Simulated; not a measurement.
**Equation of state of rock salt CdO**

How stiff is rock salt CdO under hydrostatic load? Each row relaxes cell and atoms at a set pressure. The phase is followed to these pressures whether or not it stays the stable one.

Calculated with an electronic-structure code, PBEsol, PAW files of the set soft_1, cutoff 600 eV, Fermi–Dirac smearing 0.02 eV, k-mesh 10×10×10, no spin polarisation, no spin-orbit coupling.

Reference cell, relaxed at zero pressure with PBEsol (Fm-3m): a = 3.3167 Å, b = 3.3167 Å, c = 3.3167 Å, α = 60.00°, β = 60.00°, γ = 60.00°.

```csv
atom,x,y,z
Cd,0.0000,0.0000,0.0000
O,0.5000,0.5000,0.5000
```

```
V (Å³/atom)    V/V0  P (GPa)  E − E0 (meV/atom)
    13.2865  1.0300   −4.000                5.0
    12.4952  0.9686    4.998                6.1
    11.8568  0.9191   14.997               45.0
    11.5958  0.8989   19.995               73.4
    11.1519  0.8645   29.990              142.2
```

V0 = 12.8999 Å³ an atom, where the residual pressure P0 is −0.002 GPa. **Question.** Fit the Birch–Murnaghan law and give the pressure and the energy at V = 12.1529 Å³ an atom, a row left out above.

With the Eulerian strain f = ½[(V0/V)^(2/3) − 1] and F = (P − P0)/[3f(1 + 2f)^(5/2)], the third-order law is the line F = B0 + (3/2) B0 (B′ − 4) f.

```
       f  F (GPa)
 0.05097   153.88
 0.03682   151.58
 0.02891   150.26
 0.01074   147.17
−0.00975   143.63
```

A straight line through the 5 rows: the means are 0.02354 for f and 149.3 for F, Σ(Δx)² = 0.00223 and ΣΔxΔy = 0.3771, so the slope is 0.3771/0.00223 = 169.12 and the intercept 149.3 − (169.12)(0.02354) = 145.32.

Hence B0 = 145.3 GPa and B′ = 4 + (169.1)/(1.5 × 145.3) = 4.78. For the withheld volume f = 0.02028, F = 148.75 GPa and P = 10.00 GPa. The run itself gives 10.00 GPa, so the estimate misses by 0.00 GPa, a rounding's worth.

Integrating the same law gives E − E0 = (9/2) B0 V0 f²[1 + (B′ − 4) f] + P0(V0 − V), with 1 GPa Å³ = 6.2415 meV: 22.0 meV an atom. The run itself gives 22.0 meV, so the estimate misses by 0.0 meV, a rounding's worth.

Wall times in the study that this comes from, which may hold more runs than are used here (cell relaxation, PBEsol, CdO, 2 atoms, k-mesh 10×10×10, cutoff 600 eV): 8 runs, 1.3 to 3.9 s each, on 4 threads of Arm Neoverse V1, shared host.

[Logs are printed without paths, hosts, clocks, repeated set-up lines and the standing remarks that a program may print on its own settings, such as how far it seeks lower states.]
